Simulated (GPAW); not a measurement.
**O K ELNES/XANES of SnO2 (Pnnm) from DFT**

Aim: the near-edge shape at the O K edge of SnO2 (Pnnm), and what the core hole does to it.

Calculated with GPAW 26.7.0; X-ray absorption from dipole matrix elements to empty bands, plane-wave PAW LDA.

## 1. The starting structure

The structure is orthorhombic, space group Pnnm (No. 58). Conventional cell: a = 4.788 Å, b = 4.867 Å, c = 3.241 Å, α = 90.00°, β = 90.00°, γ = 90.00°. Sn has 6 O at 2.09 to 2.10 Å nearest. O has 3 Sn at 2.09 to 2.10 Å nearest. Farther neighbours and most contacts between anions are not listed.

Coordinates:

```cif
data_structure
_symmetry_space_group_name_H-M 'Pnnm'
_symmetry_Int_Tables_number 58
_cell_length_a 4.7880
_cell_length_b 4.8666
_cell_length_c 3.2409
_cell_angle_alpha 90.000
_cell_angle_beta 90.000
_cell_angle_gamma 90.000
_cell_volume 75.52
loop_
_atom_site_label
_atom_site_type_symbol
_atom_site_symmetry_multiplicity
_atom_site_Wyckoff_symbol
_atom_site_fract_x
_atom_site_fract_y
_atom_site_fract_z
_atom_site_occupancy
Sn1 Sn 2 a 0.00000 0.00000 0.00000 1
O1 O 4 g 0.70815 0.67896 0.00000 1
```

## 2. The field without a hole

A plain self-consistent run shows whether there is a gap, which decides the set-up of the core-hole run.

File scf.py:

```python
import numpy as np
from ase import Atoms
from ase.parallel import parprint, paropen
from gpaw import GPAW, PW, FermiDirac, Mixer, MixerDif, setup_paths
from gpaw.test import gen
setup_paths.insert(0, '.')
gen('O', name='nch1s', xcname='LDA', corehole=(1, 0, 0), write_xml=True)
from gpaw.mpi import world
world.barrier()

atoms = Atoms('Sn2O4',
    cell=[[4.788004, 0, 0],
     [0, 4.866582, 0],
     [0, 0, 3.240898]],
    scaled_positions=[[0, 0, 0],
     [0.5, 0.5, 0.5],
     [0.708145, 0.678958, 0],
     [0.208145, 0.821042, 0.5],
     [0.791855, 0.178958, 0.5],
     [0.291855, 0.321042, 0]],
    pbc=True)
atoms.calc = calc = GPAW(legacy_gpaw=True, mode=PW(500, force_complex_dtype=True), xc='LDA', setups={2: 'nch1s'},
    kpts={'size': (5, 5, 8), 'gamma': True}, occupations=FermiDirac(0.05),
    charge=0, mixer=Mixer(0.1, 5, 50), maxiter=150,
    convergence={'density': 0.0001, 'eigenstates': 1e-6}, txt='scf.txt')
energy = atoms.get_potential_energy() + calc.get_reference_energy()
ef = calc.get_fermi_level()
out = dict(energy=energy, fermi=ef, forces=atoms.get_forces().tolist())
parprint(f'all-electron energy {energy:.4f} eV, Fermi level {ef:.4f} eV')
ev = np.array([[calc.get_eigenvalues(k, s) for k in range(len(calc.get_ibz_k_points()))] for s in range(calc.get_number_of_spins())])
out['homo'], out['lumo'], out['counts'] = ev[ev < ef].max(), ev[ev > ef].min(), sorted(set((ev < ef).sum((0, 2)).tolist()))
out['filled'] = (ev[:, 0] < ef).sum(1).tolist()
import json
with paropen('out.json', 'w') as f:
    json.dump(out, f)
```

Started as:

```
$ OMP_NUM_THREADS=1 mpirun -n 4 gpaw python scf.py
```

Numbers of over 12 decimals in the logs are rounded to 6 here.

What it wrote:

```text
Input parameters:
  convergence: {density: 0.0001,
                eigenstates: 1e-06}
  kpts: {gamma: True,
         size: (5, 5, 8)}
  maxiter: 150
  mixer: {backend: pulay,
          beta: 0.1,
          method: separate,
          nmaxold: 5,
          weight: 50}
  mode: {ecut: 500.0,
         force_complex_dtype: True,
         name: pw}
  occupations: {fixmagmom: False,
                name: fermi-dirac,
                width: 0.05}
  setups: {2: nch1s}

Initialize ...

[... PAW data sets ...]

Reference energy: -343842.805895  # eV

Spin-paired calculation

[... convergence settings ...]
Symmetries present (total): 2
  [... symmetry matrices ...]

200 k-points: 5 x 5 x 8 Monkhorst-Pack grid + [0.000000,0.000000,1/16]
65 k-points in the irreducible part of the Brillouin zone
       k-points in crystal coordinates                weights
   0:     0.00000000    0.00000000    0.00000000          1/200
   1:     0.00000000    0.00000000    0.12500000          2/200
   2:     0.00000000    0.00000000    0.25000000          2/200
   3:     0.00000000    0.00000000    0.37500000          2/200
   4:     0.00000000    0.00000000    0.50000000          1/200
   5:     0.00000000    0.20000000    0.00000000          2/200
   6:     0.00000000    0.20000000    0.12500000          4/200
   7:     0.00000000    0.20000000    0.25000000          4/200
   8:     0.00000000    0.20000000    0.37500000          4/200
   9:     0.00000000    0.20000000    0.50000000          2/200
          ...
  64:     0.40000000    0.40000000    0.50000000          2/200

Wave functions: Plane wave expansion
  Cutoff energy: 500.000 eV
  Number of coefficients (min, max): 1899, 1934
  Pulay-stress correction: 0.000000 eV/Ang^3 (de/decut=0.000000)
  Using FFTW library
  Wavefunction extrapolation:
    Improved wavefunction reuse through dual PAW basis

Occupation numbers: Fermi-Dirac:
  width: 0.0500  # eV

Eigensolver
   Davidson(niter=2)

Densities:
  Coarse grid: 25*27*18 grid
  Fine grid: 50*54*36 grid
  Total Charge: 0.000000

Density mixing:
  Method: separate
  Backend: pulay
  Linear mixing parameter: 0.1
  old densities: 5
  Width of damping distribution: 1.1
  Damping of long wavelength oscillations: 50

[... Hamiltonian set-up ...]
Number of atoms: 6
Number of atomic orbitals: 34
Number of bands in calculation: 34
Number of valence electrons: 52
Bands to converge: occupied

... initialized

Initializing position-dependent things.

Density initialized from atomic densities
Creating initial wave functions:
  34 bands from LCAO basis set

Positions:
   0 Sn     0.000000    0.000000    0.000000    ( 0.0000,  0.0000,  0.0000)
   1 Sn     2.394002    2.433291    1.620449    ( 0.0000,  0.0000,  0.0000)
   2 O      3.390601    3.304205    0.000000    ( 0.0000,  0.0000,  0.0000)
   3 O      0.996599    3.995668    1.620449    ( 0.0000,  0.0000,  0.0000)
   4 O      3.791405    0.870914    1.620449    ( 0.0000,  0.0000,  0.0000)
   5 O      1.397403    1.562377    0.000000    ( 0.0000,  0.0000,  0.0000)

Unit cell:
           periodic     x           y           z      points  spacing
  1. axis:    yes    4.788004    0.000000    0.000000    25     0.1915
  2. axis:    yes    0.000000    4.866582    0.000000    27     0.1802
  3. axis:    yes    0.000000    0.000000    3.240898    18     0.1800

  Lengths:   4.788004   4.866582   3.240898
  Angles:   90.000000  90.000000  90.000000

Effective grid spacing dv^(1/3) = 0.1839

iter:   1   -47.199080
iter:   2   -44.615133   -0.67  -0.91
iter:   3   -42.114635   -0.52  -1.02
iter:   4   -42.151870   -1.46  -1.40
iter:   5   -41.983953   -2.28  -1.74
iter:   6   -41.985615   -3.65  -2.68
iter:   7   -41.984519c  -4.36  -2.62
iter:   8   -41.983573c  -4.14  -2.85
iter:   9   -41.983560c  -5.73  -3.69
iter:  10   -41.983563c  -5.98  -3.72
iter:  11   -41.983551c  -5.93  -3.86
iter:  12   -41.983549c  -7.25c -4.11c

Converged after 12 iterations.

Dipole moment: (0.000000, 0.000000, -0.000000) |e|*Ang

Energy contributions relative to reference atoms: (reference = -343842.805895)

Kinetic:        +36.313878
Potential:      -31.007219
External:        +0.000000
XC:             -46.740195
Entropy (-ST):   -0.000016
Local:           -0.550005
SIC:             +0.000000
--------------------------
Free energy:    -41.983557
Extrapolated:   -41.983549

Showing only first 2 kpts
 Kpt  Band  Eigenvalues  Occupancy
  0    24      4.35972    2.00000
  0    25      4.98777    1.99878
  0    26      5.67069    0.00382
  0    27     10.52690    0.00000

  1    24      4.39842    2.00000
  1    25      4.93080    1.99961
  1    26      6.64928    0.00000
  1    27     10.81625    0.00000

Fermi level: 5.35781

Gap: 0.683 eV
Transition (v -> c):
  (s=0, k=0, n=25, [0.00, 0.00, 0.00]) -> (s=0, k=0, n=26, [0.00, 0.00, 0.00])
No difference between direct/indirect transitions

Forces in eV/Ang:
  0 Sn    0.00000    0.00000    0.00000
  1 Sn   -0.00000   -0.00000    0.00000
  2 O    -0.20348   -0.04964    0.00000
  3 O    -0.23342    0.04529    0.00000
  4 O     0.23342   -0.04529    0.00000
  5 O     0.20348    0.04964    0.00000
Scalar-relativistic atomic LDA calculation for O (Oxygen, Z=8)
Core hole in 1s state (1s occupation: 2.0)
300 radial gridpoints.
|------------------------------------------------|
|------------------------------------------------|
[... the atom generator's iteration count ...]

Energy contributions:
-------------------------
Kinetic:      +74.266897
XC:            -7.772280
Potential:   -141.018865
-------------------------
Total:        -74.524248

state      eigenvalue         ekin         rmax
-----------------------------------------------
1s^2.0 :   -18.772897    28.821965        0.130
2s^2.0 :    -0.872866     3.204810        0.874
2p^4.0 :    -0.337925     2.553337        0.813
-----------------------------------------------
(units: Bohr and Hartree)

Generating PAW setup
Kinetic energy of the core from tauc = 57.689706
Cutoffs:
rc(s)=1.300
rc(p)=1.130
rc(d)=1.170
rc(vbar)=1.300
rc(comp)=1.260
rc(nct)=1.300

Kinetic energy of the core states: 57.643930
Charge: 0.0
Core electrons: 2.0
Valence electrons: 6.0
Pseudo-core charge: 0.000776
Shape function alpha=6.299
Pseudo-electron charge 5.666261
state    eigenvalue         norm
--------------------------------
2s(2) :    -0.872866     1.079797
*s    :     0.127134
2p(4) :    -0.337925     0.876472
*p    :     0.662075
*d    :     0.000000
--------------------------------

Diagonalizing with gridspacing h=0.050

state   all-electron     PAW
-------------------------------
2s:      -0.872866    -0.873954
2p:      -0.337925    -0.341740
*d:                    0.050276
*f:                    0.077289
-------------------------------
all-electron energy -343884.7894 eV, Fermi level 5.3578 eV
```

It took 20 s on 4 MPI ranks of Intel Xeon Platinum 8375C at 2.90GHz (Ice Lake), shared host; peak memory 0.22 GiB; 80 s of CPU time.

The mesh shows a gap of 0.68 eV, so the hole is first treated in a charged cell, without the excited electron.

## 3. Spectrum without a core hole, O atom 3

Without a hole the spectrum is the empty density of states of the right symmetry on the absorber, weighted by matrix elements. It needs only the small cell and serves as the baseline. The data set with a hole of occupation 0 only carries the core orbital.

The absorber has 3 Sn at 2.09 Å (distorted trigonal planar, site symmetry m).

File xas.py:

```python
import numpy as np
from ase import Atoms
from ase.parallel import parprint, paropen
from gpaw import GPAW, PW, FermiDirac, Mixer, MixerDif, setup_paths
from gpaw.test import gen
setup_paths.insert(0, '.')
gen('O', name='nch1s', xcname='LDA', corehole=(1, 0, 0), write_xml=True)
from gpaw.mpi import world
world.barrier()

atoms = Atoms('Sn2O4',
    cell=[[4.788004, 0, 0],
     [0, 4.866582, 0],
     [0, 0, 3.240898]],
    scaled_positions=[[0, 0, 0],
     [0.5, 0.5, 0.5],
     [0.708145, 0.678958, 0],
     [0.208145, 0.821042, 0.5],
     [0.791855, 0.178958, 0.5],
     [0.291855, 0.321042, 0]],
    pbc=True)
atoms.calc = calc = GPAW(legacy_gpaw=True, mode=PW(500, force_complex_dtype=True), xc='LDA', setups={2: 'nch1s'},
    kpts={'size': (5, 5, 8), 'gamma': True}, occupations=FermiDirac(0.02),
    charge=0, mixer=Mixer(0.1, 5, 50), maxiter=150,
    convergence={'density': 0.0001, 'eigenstates': 1e-6}, txt='scf.txt')
energy = atoms.get_potential_energy() + calc.get_reference_energy()
ef = calc.get_fermi_level()
out = dict(energy=energy, fermi=ef, forces=atoms.get_forces().tolist())
parprint(f'all-electron energy {energy:.4f} eV, Fermi level {ef:.4f} eV')
ev = np.array([[calc.get_eigenvalues(k, s) for k in range(len(calc.get_ibz_k_points()))] for s in range(calc.get_number_of_spins())])
out['homo'], out['lumo'], out['counts'] = ev[ev < ef].max(), ev[ev > ef].min(), sorted(set((ev < ef).sum((0, 2)).tolist()))
out['filled'] = (ev[:, 0] < ef).sum(1).tolist()

from ase.units import Ha
from gpaw.xas import dipole_matrix_elements
nb = int(calc.get_number_of_electrons() / 2) + 48
top, nb = nb, nb + 8 + nb // 12
nscf = calc.fixed_density(kpts={'size': (4, 4, 6), 'gamma': True}, nbands=nb,
    convergence={'bands': top, 'eigenstates': 5e-3}, maxiter=60, txt='nscf.txt')
cell = atoms.cell.array
ops = [cell.T @ U.T @ np.linalg.inv(cell.T) for U in nscf.wfs.kd.symmetry.op_scc]
filled = [26]  # bands filled in the ground state, by spin
E = np.arange(-25, 34, 0.1)
fwhm = np.interp(E, [4, 25], [0.9, 3.5])
Y, X, zero, highest = 0, 0, 1e9, 1e9
for spin in range(nscf.get_number_of_spins()):
    wfs = nscf.wfs
    mine = wfs.bd.get_slice()  # this rank's bands
    A = dipole_matrix_elements(wfs.setups[2])
    eps = np.zeros((wfs.kd.nibzkpts, nb))
    d = np.zeros((3, A.shape[1], wfs.kd.nibzkpts, nb), complex)
    for kpt in wfs.kpt_u:
        if kpt.s == spin and 2 in kpt.P_ani:
            eps[kpt.k, mine] = kpt.eps_n * Ha
            d[:, :, kpt.k, mine] = (kpt.weight * wfs.nspins / 2) ** 0.5 * np.inner(A, kpt.P_ani[2])
    world.sum(eps)
    world.sum(d)
    T = np.einsum('amkn,bmkn->abkn', d, d.conj()).real
    T = sum(np.einsum('ai,ijkn,bj->abkn', R, T, R) for R in ops) / len(ops)
    empty = np.ones_like(eps, bool) & (np.arange(nb) >= filled[spin])
    zero, highest = min(zero, eps[empty].min()), min(highest, eps[:, top - 1].min())
    lines = [(eps, T, empty)] if spin == 0 else lines + [(eps, T, empty)]
for eps, T, empty in lines:
    f = np.einsum('aakn->akn', T).reshape(3, -1)
    x = eps.ravel() - zero
    w = np.interp(x, E, fwhm) / 2.35482
    g = np.exp(-0.5 * ((E[:, None] - x) / w) ** 2) / (w * (2 * np.pi) ** 0.5)
    Y = Y + (f * empty.ravel()) @ g.T
    X = X + (f * ~empty.ravel()) @ g.T
out.update(E=E.round(2).tolist(), xas=Y.tolist(), xes=X.tolist(), zero=zero, valid=highest - zero, nk=len(eps), nb=nb)
for i in range(0, len(E), 10):
    parprint(f'{E[i]:7.2f}', *(f'{v:10.3e}' for v in Y[:, i]))
import json
with paropen('out.json', 'w') as f:
    json.dump(out, f)
```

Started as:

```
$ OMP_NUM_THREADS=1 mpirun -n 4 gpaw python xas.py
```

What it wrote:

```text
Input parameters:
  convergence: {density: 0.0001,
                eigenstates: 1e-06}
  kpts: {gamma: True,
         size: (5, 5, 8)}
  maxiter: 150
  mixer: {backend: pulay,
          beta: 0.1,
          method: separate,
          nmaxold: 5,
          weight: 50}
  mode: {ecut: 500.0,
         force_complex_dtype: True,
         name: pw}
  occupations: {fixmagmom: False,
                name: fermi-dirac,
[...]
*p    :     0.662075
*d    :     0.000000
--------------------------------

Diagonalizing with gridspacing h=0.050

state   all-electron     PAW
-------------------------------
2s:      -0.872866    -0.873954
2p:      -0.337925    -0.341740
*d:                    0.050276
*f:                    0.077289
-------------------------------
all-electron energy -343884.7895 eV, Fermi level 5.3314 eV
[...]
32.00  9.322e-05  9.320e-05  9.444e-05
  33.00  9.436e-05  9.413e-05  8.292e-05
[key lines of the parts left out:]
Converged after 12 iterations.
Dipole moment: (0.000000, 0.000000, -0.000000) |e|*Ang
Free energy:    -41.983555
Fermi level: 5.33141
```

The job ended after 31 s (4 MPI ranks; peak memory 0.3 GiB).

The O K spectrum, O atom 3, no core hole (energy from the lowest empty level; intensity scaled to a mean of 1 over the first 20 eV; polarised curves are means over the symmetry-equivalent atoms):

```csv
E (eV),isotropic,ε ∥ x,ε ∥ y,ε ∥ z
-2.0,0.00,0.00,0.00,0.00
-1.0,0.00,0.00,0.00,0.00
0.0,0.01,0.02,0.00,0.00
1.0,0.07,0.09,0.07,0.05
2.0,0.28,0.28,0.25,0.31
3.0,0.60,0.64,0.59,0.56
4.0,1.92,1.33,1.39,3.04
5.0,1.43,1.04,1.08,2.19
6.0,0.55,0.47,0.47,0.70
7.0,0.96,0.77,0.73,1.39
8.0,1.23,0.88,0.92,1.87
9.0,1.89,1.51,1.50,2.65
10.0,2.67,2.72,2.74,2.54
11.0,2.74,3.14,3.20,1.88
12.0,1.76,2.03,1.99,1.27
13.0,0.78,0.93,0.83,0.58
14.0,0.43,0.53,0.50,0.26
15.0,0.37,0.44,0.42,0.25
16.0,0.41,0.44,0.43,0.37
17.0,0.49,0.46,0.55,0.46
18.0,0.55,0.52,0.66,0.46
19.0,0.55,0.55,0.66,0.44
20.0,0.54,0.55,0.61,0.44
21.0,0.56,0.61,0.61,0.47
22.0,0.61,0.69,0.61,0.54
23.0,0.65,0.71,0.59,0.64
24.0,0.69,0.69,0.57,0.80
25.0,0.76,0.71,0.58,0.98
26.0,0.83,0.74,0.62,1.12
27.0,0.84,0.72,0.66,1.13
28.0,0.81,0.68,0.70,1.04
29.0,0.81,0.68,0.79,0.97
30.0,0.91,0.79,0.92,1.02
31.0,1.05,0.97,1.05,1.12
32.0,1.12,1.12,1.12,1.13
```

Main maxima below 24 eV (height): 3.9 eV (1.94) and 10.6 eV (2.81). A K edge sees empty p states on the absorber.

The same matrix elements for filled bands give the O K emission of O atom 3 (ground-state approximation; energy from the lowest empty level, largest value 1):

```csv
E (eV),emission
-24.00,0.00
-23.25,0.00
-22.50,0.00
-21.75,0.00
-21.00,0.01
-20.25,0.00
-19.50,0.00
-18.75,0.00
-18.00,0.00
-17.25,0.00
-16.50,0.00
-15.75,0.00
-15.00,0.00
-14.25,0.00
-13.50,0.00
-12.75,0.00
-12.00,0.00
-11.25,0.00
-10.50,0.00
-9.75,0.00
-9.00,0.01
-8.25,0.08
-7.50,0.10
-6.75,0.08
-6.00,0.10
-5.25,0.23
-4.50,0.37
-3.75,0.35
-3.00,0.42
-2.25,0.70
-1.50,0.97
-0.75,0.28
0.00,0.01
0.75,0.00
1.50,0.00
2.25,0.00
3.00,0.00
```

Emission maxima: -1.6 eV (1.00).

## 4. Supercell without a hole, the energy reference

The photon energy needs a difference of total energies, so the cell and mesh of the coming hole run are first run without a hole.

scf.py, as its differences from that of step 2:

```diff
@@ -10,15 +10,21 @@
 
-atoms = Atoms('Sn2O4',
-    cell=[[4.788004, 0, 0],
-     [0, 4.866582, 0],
-     [0, 0, 3.240898]],
+atoms = Atoms('Sn4O8',
+    cell=[[-4.788004, 0, -3.240898],
+     [4.788004, 0, -3.240898],
+     [0, -4.866582, -3.240898]],
     scaled_positions=[[0, 0, 0],
-     [0.5, 0.5, 0.5],
-     [0.708145, 0.678958, 0],
-     [0.208145, 0.821042, 0.5],
-     [0.791855, 0.178958, 0.5],
-     [0.291855, 0.321042, 0]],
+     [0.5, 0.5, 0],
+     [0.75, 0.25, 0.5],
+     [0.25, 0.75, 0.5],
+     [0.9854065, 0.6935515, 0.321042],
+     [0.4854065, 0.1935515, 0.321042],
+     [0.0564485, 0.2645935, 0.178958],
+     [0.5564485, 0.7645935, 0.178958],
+     [0.4435515, 0.2354065, 0.821042],
+     [0.9435515, 0.7354065, 0.821042],
+     [0.0145935, 0.3064485, 0.678958],
+     [0.5145935, 0.8064485, 0.678958]],
     pbc=True)
-atoms.calc = calc = GPAW(legacy_gpaw=True, mode=PW(500, force_complex_dtype=True), xc='LDA', setups={2: 'nch1s'},
-    kpts={'size': (5, 5, 8), 'gamma': True}, occupations=FermiDirac(0.05),
+atoms.calc = calc = GPAW(legacy_gpaw=True, mode=PW(500, force_complex_dtype=True), xc='LDA', setups={4: 'nch1s'},
+    kpts={'size': (4, 4, 4), 'gamma': True}, occupations=FermiDirac(0.02),
     charge=0, mixer=Mixer(0.1, 5, 50), maxiter=150,
```

Started as:

```
$ OMP_NUM_THREADS=1 mpirun -n 4 gpaw python scf.py
```

What it wrote:

```text
Input parameters:
  convergence: {density: 0.0001,
                eigenstates: 1e-06}
  kpts: {gamma: True,
         size: (4, 4, 4)}
  maxiter: 150
  mixer: {backend: pulay,
          beta: 0.1,
          method: separate,
          nmaxold: 5,
          weight: 50}
  mode: {ecut: 500.0,
         force_complex_dtype: True,
         name: pw}
  occupations: {fixmagmom: False,
                name: fermi-dirac,
[...]
<dir> UserWarning: Initial realspace grid (30,30,32) inconsistent with symmetries.
  warnings.warn(
<dir> UserWarning: Using symmetrized grid: (32,32,32).

  warnings.warn('Using symmetrized grid: ({},{},{}).\n'.format(*N_c))
<dir> UserWarning: Initial realspace grid (30,30,32) inconsistent with symmetries.
  warnings.warn(
<dir> UserWarning: Using symmetrized grid: (32,32,32).

  warnings.warn('Using symmetrized grid: ({},{},{}).\n'.format(*N_c))
all-electron energy -687769.5797 eV, Fermi level 5.3290 eV
[key lines of the parts left out:]
Converged after 12 iterations.
Dipole moment: (0.000011, -0.000002, 0.000001) |e|*Ang
Free energy:    -83.967861
Fermi level: 5.32900
```

The job ended after 29 s (4 MPI ranks; peak memory 0.29 GiB; 1.9 min of CPU time).

Reference energy: -687769.580 eV with the cores included.

(Continued in part 2 of 3.)

[Banner, clock and machine lines of the logs are left out without a mark of their own.]

[Logs are printed without paths, hosts, clocks, repeated set-up lines and the standing remarks that a program may print on its own settings, such as how far it seeks lower states.]

[Hosts, paths, dates, database ids (printed as entryN), source tags and the programs' standing remarks are cut or masked in the printed files.]

[Lists of maxima count a maximum above −3 eV only where it reaches 4 % of the highest in the window and stands out from its surroundings by 2 % of it (1.5 % where it reaches 55 %); shoulders and weaker maxima are passed over, and of the rest the first, up to two pre-edge ones and the few strongest are named.]
